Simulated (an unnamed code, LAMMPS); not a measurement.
# Liquid mixture of sulfolane and H2O at 440 K (192 atoms): cost and accuracy of settings, part 2 of 3

One fixed geometry of liquid mixture of sulfolane and H2O at 440 K (192 atoms) is solved on a ladder of settings. A setting counts as converged where the r.m.s. difference of forces stays under 1 % of the r.m.s. force.

unnamed code; Kohn-Sham DFT, PBE+D3(BJ), PAW (set soft_2), plane waves.

The cell: 28 O, 12 S, 48 C and 104 H. The network of contacts between molecules at the start is that of the classical potential that made the cell. The density was typed from a rule of thumb and may lie off the real one at this temperature. Sampling is at Γ alone, for a cell whose shortest periodic width is 13 Å.

So far. Step 3 (Plane-wave single point): The r.m.s. force component of 1.2 eV/Å and the pressure of 3.9 GPa set the scale for the differences below.

### 4. Charge +1 (smearing 0.025 eV, spin polarised)

One electron is taken out with the atoms held, which probes the frontier levels; spin is allowed. Besides, the occupations change to fermi-dirac smearing of 0.025 eV.

input.yaml reads:

```yaml
crystal:
  lattice:
    - [13.14856, 0.0, 0.0]
    - [0.0, 13.14856, 0.0]
    - [0.0, 0.0, 13.14856]
  atoms:
    [... the 192 atom lines of step 3 ...]
total_charge: 1
kpoints:
  mp_grid: { grid: [1, 1, 1] }
hamiltonian:
  xc: pbe
  dispersion: d3bj
scf:
  occupations: { method: fermi_dirac, width: 0.025 }
  lower_state_search: "off"
output:
  forces: true
  stress: true
  populations: true
  dos:
    method: { smearing: { sigma: 0.08 } }
    de: 0.1
    projected: { site_lists: { C: [C], H: [H], O: [O], S: [S] } }
  eigenvalues: true
  write_density: true
  write_potential: true
  volumetric_format: npy
magnetization:
  spin_polarized: true
```

Run with:

```console
$ dft run input.yaml --threads 8 --pin off --max-ram 15872MiB --backend cpu --events-out ev --progress --plain --runs-dir out
```

Numbers of over 12 decimals in the logs are rounded to 6 here.

Output:

```text
[...]
Crystal: 192 atoms, lattice volume = 2273.184 Å³
Basis set: ecut = 420 eV, 44299 PW (Γ), exchange–correlation on 180×180×180 points (8 copies of the dense FFT grid, shifted against one another)
Bands: 460, of which v1, the nominal top of the filled ones, is band 268 counted from 1 (267 counted from 0)
Symmetry: 1 space group operations
[...]
k-points: 1
[...]
SCF iter   1: F=—  HF=-40545.172845 eV  |F-HF|=—  |Δ(HF+E_count)|=         —  Δρ=5.79e-2 (↑5.79e-2 ↓5.79e-2)  dr2=4.03e2  dr2_m=0.00e0  M=0.000 μB ∫|m|=0.000 μB  β_m=0.30  ethr=3.10e-3  ⟨swp⟩=6.0  Hψ=2234  notcnv=0  defer=59
[...]
spin=Collinear: Resta preconditioning applied to the charge; magnetization (m = ρ↑ − ρ↓) channel mixes plain (no charge-response kernel on spin).
SCF iter   2: F=—  HF=-40452.180280 eV  |F-HF|=—  |Δ(HF+E_count)|=    9.30e1  Δρ=3.54e-2 (↑3.54e-2 ↓3.54e-2)  dr2=1.35e2  dr2_m=0.00e0  M=0.000 μB ∫|m|=0.000 μB  β_m=0.48  ethr=3.10e-3  ⟨swp⟩=3.0  Hψ=784  notcnv=0  defer=186
SCF iter   3: F=—  HF=-40418.370354 eV  |F-HF|=—  |Δ(HF+E_count)|=    3.38e1  Δρ=2.14e-2 (↑2.14e-2 ↓2.14e-2)  dr2=4.15e1  dr2_m=0.00e0  M=0.000 μB ∫|m|=0.000 μB  β_m=0.43  ethr=3.10e-3  ⟨swp⟩=4.0  Hψ=1040  notcnv=0  defer=185
[...]
SCF iter  49: F=—  HF=-40407.204268 eV  |F-HF|=—  |Δ(HF+E_count)|=   1.93e-8  Δρ=2.97e-6 (↑6.93e-7 ↓2.97e-6)  dr2=3.65e-7  dr2_m=4.10e-8  M=0.856 μB ∫|m|=0.922 μB  β_m=0.19  ethr=6.93e-11  ⟨swp⟩=1.0  Hψ=554  notcnv=0  defer=366
SCF iter  50: F=-40407.204268 eV  HF=-40407.204268 eV  |F-HF|=7.31e-8  |Δ(HF+E_count)|=   1.10e-8  Δρ=1.41e-6 (↑4.13e-7 ↓1.41e-6)  dr2=8.49e-8  dr2_m=1.03e-8  M=0.856 μB ∫|m|=0.922 μB  ethr=1.87e-11  ⟨swp⟩=21.5  Hψ=8804  notcnv=0
SCF 1 converged in 50 iterations: F = -40407.204268 eV  dr2 = 8.49e-8
[...]
SCF converged after 50 iterations
Magnetization: 0.8562 μB (267.9281 up, 267.0719 down)
Absolute magnetization: 0.9222 μB (∫|ρ↑−ρ↓|, with the PAW one-centre terms)
[...]
Per-site moments (μB) at R_I (Å): [(0.019799, 0.616463), (0.000535173, 0.589346), (0.016962, 0.589346), (0.00338248, 0.437038), (0.000384817, 0.449077), [...]
Free energy (F): -40407.204268 eV
[...]
Internal energy: -40407.136297 eV  (E = F + TS)
E sigma→0 (E₀):  -40407.170282 eV
Entropy (-TS):   -0.067971 eV (-0.354 meV/atom)
Fermi energy:    -1.569308 eV
[...]
Σ components = -40407.204268   (vs F -40407.204268, Δ=0.00e0)
--- Forces (eV/Å), atoms counted from 1 ---
  atom   1  O      0.41045700    -1.03083046    -1.14385242
  atom   2  S     -1.46289904     1.62076177     1.18441286
  atom   3  O      2.53067700    -0.28154540    -0.19059541
  atom   4  C     -1.55806165     0.94773855    -0.41119836
[...]
atom 192  H      0.91871229     0.09192237     1.07767563
  max |Σ_I F_I| component: 6.75e-5 eV/Å
--- Stress (GPa, compression-positive) ---
        5.197387       0.597921      -0.404521
        0.597921       4.179229      -0.689983
       -0.404521      -0.689983       2.701431
  P = ⅓ Tr σ = 4.0260 GPa (40.260 kbar)
--- Band table (eV) ---
[...]
--- Löwdin populations: 192 sites ---
  site symbol       q [e]    m [muB]
     0      O      6.7353     0.0313
     1      S      3.9092    -0.0033
     2      O      6.7377     0.0279
[...]
191      H      0.6020    -0.0023
  spilling = 0.018626 (of n_electrons = 535.000000)
```

Run time: 57 s. Hardware: 8 threads of Intel Xeon at 2.60GHz (Ice Lake), shared host; peak memory 5.4 GiB; 7 min of CPU time.

The program notes that spin was on with no starting moments.

Keys that differ from the reference: magnetization.spin_polarized = true, scf.lower_state_search = "off", scf.occupations.method = "fermi_dirac", scf.occupations.width = 0.025 and total_charge = 1.

Forces differ from the reference by 55 meV/Å r.m.s., 4.7 % of their size. It took 57 s and 50 cycles; the reference's time can't be set against it, since the two runs asked for unlike analyses. The charged cell sits on a uniform background, and 7 levels, counted over both spins, are partly filled, with a moment of 0.86 μB; smearing, self-interaction or a start without moments can each leave the charge so.

Read from the output:

```yaml
free_energy: -40407.2043 eV
free_energy_per_atom: -210.4542 eV/atom
scf_cycles: 50
pressure: 4.026 GPa
r_m_s_force_component: 1.166 eV/Å
longest_force: 5.752 eV/Å
fermi_energy: -1.569 eV
levels_partly_filled_by_over_2_per_cent: 7
total_moment: 0.8562 μB
absolute_moment: 0.9222 μB
spilling_of_the_projection: 0.01863
```

Length of the force by element and coordination:

```
element  coordination  atoms  mean length of the force (eV/Å)  spread  least   most
      C           all     48                             2.52    1.11  0.609   5.75
      H           all    104                             1.39   0.843  0.321   4.16
      O           all     28                             1.49   0.802  0.297   3.00
      O             1     24                             1.64   0.774  0.297   3.00
      O             2      4                            0.614  0.0635  0.538  0.706
      S           all     12                             2.19   0.727   1.30   3.50
```

Löwdin charges by element and coordination (they lack the spilled electrons, 0.052 e an atom on average):

| element | coordination | atoms | mean charge (e) | spread | least | most |
| --- | --- | --- | --- | --- | --- | --- |
| C | all | 48 | -0.375 | 0.105 | -0.518 | -0.237 |
| H | all | 104 | 0.231 | 0.052 | 0.159 | 0.406 |
| O | all | 28 | -0.738 | 0.026 | -0.765 | -0.663 |
| O | 1 | 24 | -0.748 | 0.0095 | -0.765 | -0.730 |
| O | 2 | 4 | -0.679 | 0.0139 | -0.699 | -0.663 |
| S | all | 12 | 2.13 | 0.0302 | 2.08 | 2.19 |

Magnetic moments by element and coordination:

```
element  coordination  atoms  mean moment (μB)  spread    least    most
      C           all     48            9.0e-4  0.0013        0  0.0063
      H           all    104            2.0e-4  5.0e-4  -7.0e-4   0.003
      O           all     28            0.0109   0.013   4.0e-4  0.0512
      O             1     24            0.0076  0.0089   4.0e-4  0.0336
      O             2      4            0.0306  0.0157   0.0088  0.0512
      S           all     12            2.0e-4  3.0e-4        0  9.0e-4
```

Density of states as counts of states in windows of 1 eV (from the Fermi level), total and the larger projections:

```csv
from (eV),to (eV),total up,total down,C p,O p,H s,S p,C s
-18,-17,3.5,3.9,0.0,0.2,1.7,0.1,0.0
-17,-16,0.0,0.0,0.0,0.0,0.0,0.0,0.0
-16,-15,4.7,4.6,1.0,0.0,1.3,1.1,4.9
-15,-14,7.3,7.4,1.6,0.0,2.2,1.6,7.8
-14,-13,0.0,0.0,0.0,0.0,0.0,0.0,0.0
-13,-12,11.6,11.6,2.3,0.1,5.0,2.4,13.0
-12,-11,10.8,10.8,3.9,0.4,3.3,1.8,7.8
-11,-10,1.6,1.6,0.6,0.1,0.5,0.3,1.1
-10,-9,0.0,0.0,0.0,0.0,0.0,0.0,0.0
-9,-8,13.2,13.2,8.3,0.9,6.3,2.6,7.0
-8,-7,10.8,10.8,6.0,2.4,4.6,0.5,3.9
-7,-6,14.9,14.7,13.0,6.1,5.5,2.5,0.3
-6,-5,17.9,17.9,14.2,8.2,5.7,3.2,0.5
-5,-4,36.0,35.8,27.5,19.2,11.6,7.4,1.3
-4,-3,15.2,15.3,14.5,6.7,6.1,1.6,0.3
-3,-2,30.2,30.1,36.3,9.6,11.9,0.5,0.5
-2,-1,29.1,28.9,16.1,31.0,8.1,0.2,0.3
-1,0,36.1,34.5,13.3,48.8,5.5,0.6,0.5
0,1,0.6,2.8,0.8,2.3,0.1,0.0,0.0
1,5,0.0,0.0,0.0,0.0,0.0,0.0,0.0
```

The curve was stored every 0.100 eV, coarse against its broadening of 0.08 eV, so these counts are rough.

Between -22 and -18 eV lie 49 more states.

The levels nearest the highest filled one (over half full), pooled over k-points and spins:

```csv
level less the highest filled one (eV),occupation
-0.0715,0.973
-0.0586,0.956
-0.0395,0.909
-0.0256,0.852
-0.0059,0.723
0,0.674
5.39,0
5.39,0
5.69,0
5.70,0
5.78,0
5.78,0
```

Spin density in the bc plane at fractional x = 0.252, with atoms of C and H and O and S within 0.2 Å of it.

Values in units of 1e-2 e/Å³, 13 rows by 16 columns, each cell a mean:
```
0.0 0.0 0.0 0.0 0.0 0.0 0.0 0.0 0.0 0.0 0.0 0.0 0.0 0.0 0.0 0.0
0.3 0.0 0.0 0.0 0.0 0.1 0.0 0.0 0.0 0.0 0.0 0.0 0.0 0.0 0.0 0.0
0.3 0.1 0.0 0.0 0.0 0.0 0.0 0.0 0.0 0.0 0.0 0.0 0.0 0.0 0.0 0.0
0.0 0.0 0.2 0.0 0.0 0.0 0.0 0.0 0.0 0.0 0.0 0.0 0.0 0.0 0.0 0.0
0.0 0.0 0.0 0.0 0.0 0.0 0.0 0.0 0.0 0.0 0.0 0.0 0.0 0.0 0.0 0.0
0.1 0.0 0.0 0.0 0.0 0.0 0.0 0.0 0.0 0.1 0.0 0.0 0.0 0.1 1.5 0.7
0.0 0.0 0.0 0.0 0.0 0.0 0.0 0.0 0.0 0.0 0.0 0.0 0.0 0.0 0.1 0.0
0.0 0.0 0.0 0.1 0.1 0.0 0.0 0.1 0.0 0.0 0.0 0.0 0.0 0.0 0.0 0.0
0.0 0.0 0.0 0.0 0.1 0.1 0.0 0.0 0.0 0.0 0.0 0.0 0.0 0.1 0.1 0.0
0.0 0.0 0.0 0.0 0.0 0.0 0.0 0.0 0.0 0.0 0.0 0.0 0.0 0.0 0.0 0.0
0.0 0.0 0.0 0.0 0.0 0.0 0.0 0.0 0.0 0.0 0.0 0.0 0.0 0.1 0.1 0.0
0.0 0.0 0.0 0.0 0.0 0.0 0.0 0.0 0.0 0.0 0.0 0.0 0.0 0.0 0.0 0.0
0.0 0.0 0.0 0.0 0.0 0.0 0.0 0.1 0.1 0.0 0.0 0.0 0.0 0.0 0.0 0.0
```
Columns run along b (13.1 Å), rows up along c (13.1 Å). Atoms in or near the plane, at fractional coordinates: C at (0.16, 0.78), H at (0.15, 0.70), C at (0.69, 0.74), H at (0.63, 0.89), H at (0.77, 0.74), C at (0.36, 0.34), C at (0.26, 0.38), O at (0.88, 0.35), S at (0.82, 0.25), O at (0.49, 0.02), H at (0.29, 0.10).

Electrostatic potential energy in the bc plane at fractional x = 0.252, with atoms of C and H and O and S within 0.2 Å of it. With pseudopotentials it is smooth inside the atoms' cores, unlike the true potential.

Ten even steps from '0' (-39 eV) to '9' (6 eV), each cell a mean:
```
9999999999999876654699999999999999999
9999999999999988899999878999999999999
7788999999999989999999506899999999998
3236888899999999999999867899999999998
8546511489999999999999887788999999999
9988400389999999999999973015458999999
9999734799999999999999972005348999999
9999845899999999999999987678999999999
9999999999999999999999998889999999999
9999999999999999999999789999999994259
9999999999999999999997469999999981028
9999999999999998799999899999999996359
9999999888899987789999999999999997469
9999999864578888899999999999999999999
9999999710045347899999999999999634899
9999998752351005899999989999987100599
9999998778885237999998878888631125899
9999999999998679999998646887301027999
9999999999999899999998767888510027999
9999999999999999999999989998875102799
9999999998668999999999999999998312899
9999999998327999999999999999999989999
9999999999888999842599999999999999999
9999999999999877500179999999999999999
```
Columns run along b (13.1 Å; values clipped at the 3rd and 97th percentile), rows up along c (13.1 Å). Atoms in or near the plane, at fractional coordinates: C at (0.16, 0.78), H at (0.15, 0.70), C at (0.69, 0.74), H at (0.63, 0.89), H at (0.77, 0.74), C at (0.36, 0.34), C at (0.26, 0.38), O at (0.88, 0.35), S at (0.82, 0.25), O at (0.49, 0.02), H at (0.29, 0.10).

### 5. Support functions high

The cell is solved in localised support functions. Besides, the program derives a nominal cutoff of 631 eV for this run, against the reference's 420.

This step: Kohn-Sham DFT, PBE+D3(BJ), PAW (set soft_2), localised support functions (high) (unnamed code).

input.yaml, the sections that differ from step 4:

```yaml
scf:
  occupations: { method: fixed }
  eigensolver: { kind: { support_functions: { accuracy: high } } }
  max_iter: 150
output:
  forces: true
  stress: true
  populations: true
  dos:
    method: { smearing: { sigma: 0.1 } }
    de: 0.1
    projected: { site_lists: { C: [C], H: [H], O: [O], S: [S] } }
  eigenvalues: true
# crystal, kpoints, hamiltonian: as in step 4
# total_charge: removed
# magnetization: removed
```

Output:

```text
Warning: scf.eigensolver.kind.support_functions: disabling space-group detection — the functions' gradient is summed over unrotated k-points, so no spatial operation reduces the k-mesh or symmetrises the density; time reversal is kept, so that k and −k are solved as one point where they differ and the mesh holds both, and exact exchange and, on two spinor components, a DFT+U term hold to it where the run has them: [...]
Warning: basis.ecutwfc = 631 eV, auto-derived: no grid that the accuracy of the support functions lays serves the files at the lower one that their records recommend; a deck with other species or settings can derive another value
settings of this run that can trade accuracy for cost: scf.eigensolver.kind.support_functions [...]
[...]
Crystal: 192 atoms, lattice volume = 2273.184 Å³
Basis set: ecut = 631 eV, 81793 PW (Γ), exchange–correlation on 256×256×256 points (8 copies of the dense FFT grid, shifted against one another)
Bands: 322, of which v1, the nominal top of the filled ones, is band 268 counted from 1 (267 counted from 0)
Symmetry: 1 space group operations
k-points: 1
[...]
SCF iter   1: F=—  HF=-40488.323377 eV  |F-HF|=—  |Δ(HF+E_count)|=         —  Δρ=1.18e-1  dr2=4.15e2  ethr=1.00e-1
[...]
SCF iter  18: F=—  HF=-40409.401051 eV  |F-HF|=—  |Δ(HF+E_count)|=   5.64e-4  Δρ=1.18e-6  dr2=5.33e-8  ethr=2.17e-11  κ⁻¹=9.7e-6(r=7)
SCF iter  19: F=-40409.401382 eV  HF=-40409.401382 eV  |F-HF|=8.43e-9  |Δ(HF+E_count)|=   3.31e-4  Δρ=5.74e-7  dr2=1.61e-8  ethr=9.95e-12
SCF 1 converged in 19 iterations: F = -40409.404968 eV  dr2 = 1.61e-8
[...]
output.dos: on the support functions the solved levels are converged up to 6.405 eV from the Fermi level, so that the curves end at 5.822 eV, below the run's highest bands: a larger scf.n_extra_bands or scf.max_iter (beside forces or a stress its default or more) can extend them
SCF converged after 19 iterations
Stability not checked: this state was not tested for a lower state beside it, because the mixer in use, unlike msr1, does not test its closes by its own steps (another_mixer; see scf.mixing.algorithm and scf.lower_state_search)
Free energy (F): -40409.404968 eV
[...]
Internal energy: -40409.404968 eV  (E = F + TS)
E sigma→0 (E₀):  -40409.404968 eV
Fermi energy:    -0.951271 eV
[...]
Σ components = -40409.404968   (vs F -40409.404968, Δ=0.00e0)
--- Forces (eV/Å), atoms counted from 1 ---
  atom   1  O      0.44747593    -1.01288391    -1.12088112
  atom   2  S     -1.51655481     1.45115685     1.14172170
  atom   3  O      2.53821328    -0.19238231    -0.16122628
  atom   4  C     -1.52601339     0.89074405    -0.31234367
[...]
atom 192  H      1.02274257     0.05348800     1.22095337
  max |Σ_I F_I| component: 1.15e-3 eV/Å
--- Stress (GPa, compression-positive) ---
        5.047731       0.607832      -0.361511
        0.607832       4.008648      -0.680704
       -0.361511      -0.680704       2.526127
  P = ⅓ Tr σ = 3.8608 GPa (38.608 kbar)
--- Band table (eV) ---
[...]
--- Löwdin populations: 192 sites ---
  site symbol       q [e]
     0      O      6.7647
     1      S      3.9100
     2      O      6.7603
[...]
191      H      0.6143
  spilling = 0.018678 (of n_electrons = 536.000000)
[...]
```

Elapsed: 5 min, on 8 threads; peak memory 13 GiB; 39 min of CPU time.

The program notes that the band table was not solved further than the SCF left it and it switched symmetry off.

Keys that differ from the reference: support_functions.accuracy = "high" and scf.max_iter = 150.

Forces differ from the reference by 6.2 meV/Å r.m.s., 0.53 % of their size, within a tolerance of 1 %; the energy by -4.2 meV/atom and the pressure by -0.032 GPa. It took 5 min and 19 cycles; the reference's time can't be set against it, since the two runs asked for unlike analyses.

### 6. Support functions medium

With localised support functions most steps grow linearly with size, though the diagonalisation grows faster unless the density matrix is cut; this run measures error and cost at this size. Besides, the program derives a nominal cutoff of 464 eV for this run, against the reference's 420.

This step: Kohn-Sham DFT, PBE+D3(BJ), PAW (set soft_2), localised support functions (medium) (unnamed code).

input.yaml: that of step 5 with these lines changed.

```diff
@@ -14,3 +14,3 @@
   occupations: { method: fixed }
-  eigensolver: { kind: { support_functions: { accuracy: high } } }
+  eigensolver: { kind: { support_functions: { accuracy: medium } } }
   max_iter: 150
```

Output:

```text
[...]
Crystal: 192 atoms, lattice volume = 2273.184 Å³
Basis set: ecut = 464 eV, 51627 PW (Γ), exchange–correlation on 192×192×192 points (8 copies of the dense FFT grid, shifted against one another)
Bands: 322, of which v1, the nominal top of the filled ones, is band 268 counted from 1 (267 counted from 0)
Symmetry: 1 space group operations
k-points: 1
[...]
SCF iter   1: F=—  HF=-40487.745125 eV  |F-HF|=—  |Δ(HF+E_count)|=         —  Δρ=1.18e-1  dr2=4.13e2  ethr=1.00e-1
[...]
SCF iter  13: F=—  HF=-40409.369592 eV  |F-HF|=—  |Δ(HF+E_count)|=   1.94e-3  Δρ=1.76e-5  dr2=1.45e-5  ethr=1.15e-8  κ⁻¹=1.2e-4(r=7)
SCF iter  14: F=-40409.371067 eV  HF=-40409.371068 eV  |F-HF|=1.40e-6  |Δ(HF+E_count)|=   1.48e-3  Δρ=8.59e-6  dr2=2.52e-6  ethr=2.71e-9
SCF 1 converged in 14 iterations: F = -40409.395087 eV  dr2 = 2.52e-6
[...]
SCF converged after 14 iterations
[...]
Free energy (F): -40409.395087 eV
[...]
Internal energy: -40409.395087 eV  (E = F + TS)
E sigma→0 (E₀):  -40409.395087 eV
Fermi energy:    -0.950213 eV
[...]
Σ components = -40409.395087   (vs F -40409.395087, Δ=0.00e0)
--- Forces (eV/Å), atoms counted from 1 ---
  atom   1  O      0.44753355    -1.01294068    -1.12088188
  atom   2  S     -1.51589393     1.45088266     1.14089660
  atom   3  O      2.53645981    -0.19182498    -0.16094067
  atom   4  C     -1.52648205     0.89085159    -0.31212462
[...]
atom 192  H      1.02294163     0.05382333     1.22042858
  max |Σ_I F_I| component: 2.96e-3 eV/Å
--- Stress (GPa, compression-positive) ---
        5.052408       0.607670      -0.361344
        0.607676       4.013294      -0.681014
       -0.361346      -0.681014       2.530472
  P = ⅓ Tr σ = 3.8654 GPa (38.654 kbar)
--- Band table (eV) ---
[...]
--- Löwdin populations: 192 sites ---
  site symbol       q [e]
     0      O      6.7648
     1      S      3.9100
     2      O      6.7604
[...]
191      H      0.6143
  spilling = 0.018679 (of n_electrons = 536.000000)
[...]
```

The job ended after 80 s (8 threads; peak memory 3.9 GiB).

Keys that differ from the reference: support_functions.accuracy = "medium" and scf.max_iter = 150.

Forces differ from the reference by 6.2 meV/Å r.m.s., 0.53 % of their size, within a tolerance of 1 %; the energy by -4.1 meV/atom and the pressure by -0.027 GPa. It took 80 s and 14 cycles; the reference's time can't be set against it, since the two runs asked for unlike analyses.

(Continued in part 3 of 3.)

[Logs are printed without paths, hosts, clocks, repeated set-up lines and the standing remarks that a program may print on its own settings, such as how far it seeks lower states.]

[Hosts, paths, dates, database ids (printed as entryN), source tags and the programs' standing remarks are cut or masked in the printed files.]
